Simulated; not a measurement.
# TiS2 (1T sheet): how robust is the cRPA U?

What does U in TiS2 (1T sheet) depend on besides the window?

Calculated with an electronic-structure code; constrained RPA on PBE, plane waves, PAW.

Report form: the programs' logs are mostly left out.

### Step 1. The structure

The cell holds 3 atoms: 1 Ti and 2 S. Cell: a = 3.417 Å, b = 3.417 Å, c = 29.382 Å, α = 90.0°, β = 90.0°, γ = 120.0°. Vacuum lies along c.

The structure was relaxed with PBE. The structure was generated from a model, not taken from a measurement. The runs that relaxed it are not among those shown. The program's search for lower electronic states was switched off, so nothing shows that the state found is the lowest. The default PAW set here is soft_2. Its files were made with PBE. The Coulomb interaction is cut off across the vacuum.

### Step 2. Base: Ti t2g + anion p, bands v6 to c3, 6×6×1 mesh, medium accuracy

Constrained RPA screens the interaction with every transition except those inside the target bands, which a later many-body model would treat itself.

Input file input.yaml:

```yaml
crystal:
  lattice:
    - [0.0, 2.41619581, 2.41619581]
    - [2.41619581, -2.41619581, 0.0]
    - [16.96351674, 16.96351674, -16.96351674]
  atoms:
    - { symbol: Ti, position: [0.0, 0.0, 0.3197713847] }
    - { symbol: S, position: [0.3333333333, 0.6666666667, 0.3680292444] }
    - { symbol: S, position: [0.6666666667, 0.3333333333, 0.2715135249] }
  periodic: [true, true, false]
kpoints:
  mp_grid: { grid: [12, 12, 1] }
hamiltonian:
  xc: pbe
scf:
  occupations: { method: gaussian, width: 0.08 }
  n_extra_bands: 19
  max_iter: 150
  lower_state_search: "off"
output:
  crpa:
    kmesh: [6, 6, 1]
    target_bands: [v6, c3]
    projections:
      - { species: Ti, l: d, shell: 3, orbitals: [dxz, dyz, dxy] }
      - { species: S, l: p, shell: 3 }
  local_orbitals:
    kmesh: [12, 12, 1]
    orbitals:
      - { species: Ti, l: d, shell: 3, orbitals: [dxz, dyz, dxy] }
      - { species: S, l: p, shell: 3 }
    window: { bands: [v6, c3] }
    seedname: lo
```

Run with:

```sh
> dft run input.yaml --threads 8 --pin off --max-ram 14745MiB --backend cpu --events-out ev --progress --plain --runs-dir out
```

The job ended after 93 s (8 threads of Arm Neoverse V2, shared host; peak memory 2.6 GiB).

This step gave:

```yaml
u: 5.431 eV
u_prime_inter_orbital: 4.488 eV
j: 0.4643 eV
bare_v: 16.16 eV
bare_j: 0.5848 eV
stated_bound_on_u: 0.01534 eV
u_over_bare_v: 0.3361
electrons_in_the_window: 12
head_of_the_constrained_inverse_dielectric_matrix: 0.7016
least_eigenvalue_of_the_projection_s_overlap: 0.4412
target_functions: 9
bands_in_the_sums: 30
r_m_s_miss_of_the_model_bands: 3.77e-4 eV
width_of_the_target_bands: 7.027 eV
weight_of_the_projected_orbitals_in_the_window: 0.9558
```

On the Ti t2g shell, screening brings the on-site interaction from 16.2 eV down to U = 5.43 eV.

### Step 3. Changed: 9×9×1 mesh

Changes to input.yaml since step 2:

```diff
@@ -21,3 +21,3 @@
   crpa:
-    kmesh: [6, 6, 1]
+    kmesh: [9, 9, 1]
     target_bands: [v6, c3]
@@ -26,8 +26 @@
       - { species: S, l: p, shell: 3 }
-  local_orbitals:
-    kmesh: [12, 12, 1]
-    orbitals:
-      - { species: Ti, l: d, shell: 3, orbitals: [dxz, dyz, dxy] }
-      - { species: S, l: p, shell: 3 }
-    window: { bands: [v6, c3] }
-    seedname: lo
```

Elapsed: 6.3 min, on 8 threads; peak memory 2.8 GiB.

Numbers from this step:

- U: 5.437 eV
- U prime (inter-orbital): 4.495 eV
- J: 0.4641 eV
- bare V: 16.15 eV
- bare J: 0.5848 eV
- stated bound on U: 0.01523 eV
- U over bare V: 0.3367
- electrons in the window: 12
- head of the constrained inverse dielectric matrix: 0.7281
- least eigenvalue of the projection's overlap: 0.4412
- target functions: 9
- bands in the sums: 30
- width of the target bands: 7.027 eV
- weight of the projected orbitals in the window: 0.9558

On the Ti t2g shell, screening brings the on-site interaction from 16.1 eV down to U = 5.44 eV.

### Step 4. Changed: 3×3×1 mesh

Changes to input.yaml since step 3:

```diff
@@ -21,3 +21,3 @@
   crpa:
-    kmesh: [9, 9, 1]
+    kmesh: [3, 3, 1]
     target_bands: [v6, c3]
```

The job ended after 15 s (8 threads; peak memory 2.5 GiB).

Numbers from this step:

```yaml
u: 5.570 eV
u_prime_inter_orbital: 4.621 eV
j: 0.4681 eV
bare_v: 16.29 eV
bare_j: 0.5882 eV
stated_bound_on_u: 0.01602 eV
u_over_bare_v: 0.3420
electrons_in_the_window: 12
head_of_the_constrained_inverse_dielectric_matrix: 0.6923
least_eigenvalue_of_the_projection_s_overlap: 0.4412
target_functions: 9
bands_in_the_sums: 30
width_of_the_target_bands: 7.027 eV
weight_of_the_projected_orbitals_in_the_window: 0.9558
```

On the Ti t2g shell, screening brings the on-site interaction from 16.3 eV down to U = 5.57 eV.

### Step 5. Changed: sums over states

Changes to input.yaml since step 4:

```diff
@@ -21,3 +21,3 @@
   crpa:
-    kmesh: [3, 3, 1]
+    kmesh: [6, 6, 1]
     target_bands: [v6, c3]
@@ -26 +26,4 @@
       - { species: S, l: p, shell: 3 }
+    accuracy: sum_over_states
+    n_empty_bands: 48
+    ecut_chi: 250
```

The job ended after 32 s (8 threads; peak memory 1.1 GiB; 3.7 min of CPU time).

This variant gives U = 5.53 eV against 5.43 eV. It is a finite sum over empty states with no bound on its error and stays out of the table below.

### Step 6. Changed: smooth pair densities

Changes to input.yaml since step 5:

```diff
@@ -26,4 +26,2 @@
       - { species: S, l: p, shell: 3 }
-    accuracy: sum_over_states
-    n_empty_bands: 48
-    ecut_chi: 250
+    pair_densities: pseudo
```

It took 83 s on 8 threads; peak memory 2.5 GiB; 10 min of CPU time.

This step gave:

```yaml
u: 5.449 eV
u_prime_inter_orbital: 4.489 eV
j: 0.4734 eV
bare_v: 16.16 eV
bare_j: 0.5848 eV
stated_bound_on_u: 0.01467 eV
u_over_bare_v: 0.3373
electrons_in_the_window: 12
head_of_the_constrained_inverse_dielectric_matrix: 0.7017
least_eigenvalue_of_the_projection_s_overlap: 0.4412
target_functions: 9
bands_in_the_sums: 30
width_of_the_target_bands: 7.027 eV
weight_of_the_projected_orbitals_in_the_window: 0.9558
```

On the Ti t2g shell, screening brings the on-site interaction from 16.2 eV down to U = 5.45 eV.

### Step 7. Changed: more bands than orbitals

Changes to input.yaml since step 6:

```diff
@@ -22,3 +22,3 @@
     kmesh: [6, 6, 1]
-    target_bands: [v6, c3]
+    target_bands: [v6, c4]
     projections:
@@ -26,2 +26 @@
       - { species: S, l: p, shell: 3 }
-    pair_densities: pseudo
```

It took 0.05 s on 8 threads; peak memory 0.076 GiB.

The program refused the input before any cycle.

The program's message: “Error: invalid value for `output.crpa.projections`: 9 orbital(s) selected but the target window spans 10 band(s); name one orbital per band of it”

The fault put into this input: more bands than orbitals.

### Step 8. Changed: strain -1.5%

The cell differs from the one that the last finished run ended in (a 3.417 → 3.366 Å, b 3.417 → 3.366 Å).

Changes to input.yaml since step 7:

```diff
@@ -2,4 +2,4 @@
   lattice:
-    - [0.0, 2.41619581, 2.41619581]
-    - [2.41619581, -2.41619581, 0.0]
+    - [0.0, 2.3799528728, 2.3799528728]
+    - [2.3799528728, -2.3799528728, 0.0]
     - [16.96351674, 16.96351674, -16.96351674]
@@ -22,3 +22,3 @@
     kmesh: [6, 6, 1]
-    target_bands: [v6, c4]
+    target_bands: [v6, c3]
     projections:
@@ -26 +26,8 @@
       - { species: S, l: p, shell: 3 }
+  local_orbitals:
+    kmesh: [12, 12, 1]
+    orbitals:
+      - { species: Ti, l: d, shell: 3, orbitals: [dxz, dyz, dxy] }
+      - { species: S, l: p, shell: 3 }
+    window: { bands: [v6, c3] }
+    seedname: lo
```

It took 93 s on 8 threads; peak memory 2.6 GiB.

This step gave:

```yaml
u: 5.481 eV
u_prime_inter_orbital: 4.548 eV
j: 0.4591 eV
bare_v: 16.05 eV
bare_j: 0.5792 eV
stated_bound_on_u: 0.01574 eV
u_over_bare_v: 0.3416
electrons_in_the_window: 12.00
head_of_the_constrained_inverse_dielectric_matrix: 0.7088
least_eigenvalue_of_the_projection_s_overlap: 0.4383
target_functions: 9
bands_in_the_sums: 30
r_m_s_miss_of_the_model_bands: 4.72e-4 eV
width_of_the_target_bands: 7.375 eV
weight_of_the_projected_orbitals_in_the_window: 0.9549
```

On the Ti t2g shell, screening brings the on-site interaction from 16.0 eV down to U = 5.48 eV.

### Step 9. Changed: strain +1.5%

The cell differs from the one that the last finished run ended in (a 3.366 → 3.468 Å, b 3.366 → 3.468 Å).

Changes to input.yaml since step 8:

```diff
@@ -2,4 +2,4 @@
   lattice:
-    - [0.0, 2.3799528728, 2.3799528728]
-    - [2.3799528728, -2.3799528728, 0.0]
+    - [0.0, 2.4524387472, 2.4524387472]
+    - [2.4524387472, -2.4524387472, 0.0]
     - [16.96351674, 16.96351674, -16.96351674]
```

The job ended after 1.7 min (8 threads; peak memory 2.6 GiB; 13 min of CPU time).

This step gave:

```
U                                                 : 5.396 eV
U prime (inter-orbital)                           : 4.446 eV
J                                                 : 0.4690 eV
bare V                                            : 16.25 eV
bare J                                            : 0.5899 eV
stated bound on U                                 : 0.01538 eV
U over bare V                                     : 0.3320
electrons in the window                           : 12
head of the constrained inverse dielectric matrix : 0.6996
least eigenvalue of the projection's overlap      : 0.4441
target functions                                  : 9
bands in the sums                                 : 30
r.m.s. miss of the model bands                    : 3.01e-4 eV
width of the target bands                         : 6.714 eV
weight of the projected orbitals in the window    : 0.9565
```

On the Ti t2g shell, screening brings the on-site interaction from 16.3 eV down to U = 5.40 eV.

### Step 10. Side by side

Times are wall times on 8 threads of Arm Neoverse V2, shared host, good to a factor of about two.

```
                  run  bare V (eV)  U (eV)  J (eV)  bound on U (eV)  width (eV)     time
        target window        16.16   5.431   0.464           0.0153        7.03     93 s
           9×9×1 mesh        16.15   5.437   0.464           0.0152        7.03  6.3 min
           3×3×1 mesh        16.29   5.570   0.468           0.0160        7.03     15 s
smooth pair densities        16.16   5.449   0.473           0.0147        7.03     83 s
         strain -1.5%        16.05   5.481   0.459           0.0157        7.38     93 s
         strain +1.5%        16.25   5.396   0.469           0.0154        6.71  1.7 min
```

### Step 11. Summary of results

- target window: U 5.43 eV, J 0.46 eV
- 9×9×1 mesh: U 5.44 eV, J 0.46 eV
- 3×3×1 mesh: U 5.57 eV, J 0.47 eV
- smooth pair densities: U 5.45 eV, J 0.47 eV
- strain -1.5%: U 5.48 eV, J 0.46 eV
- strain +1.5%: U 5.40 eV, J 0.47 eV

In words: 9×9×1 mesh moves U by +0.01 eV (within the solver's bounds, for the mean over orbitals) at 4.1 times the time. 3×3×1 mesh moves U by +0.14 eV at 0.16 times the time. Smooth pair densities moves U by +0.02 eV (within the solver's bounds, for the mean over orbitals). Strain -1.5% moves U by +0.05 eV. Strain +1.5% moves U by −0.03 eV. The printed bound covers the solver alone, not the mesh. The parent state is non-magnetic and the interaction static (zero frequency); U depends on the window and the orbitals, so it belongs to this model alone. A window that holds the anion p bands defines a model with explicit ligands; its U belongs to that model and is not the U of DFT+U.

[Paths, hosts, dates, memory and timing lines, banners, echoed tables and standing remarks are left out of the program output.]

[Logs are printed without paths, hosts, clocks, repeated set-up lines and the standing remarks that a program may print on its own settings, such as how far it seeks lower states.]

[Runs of the session that timed out or met a known fault of the program may be left out.]

[Hosts, paths, dates, database ids (printed as entryN), source tags and the programs' standing remarks are cut or masked in the printed files.]
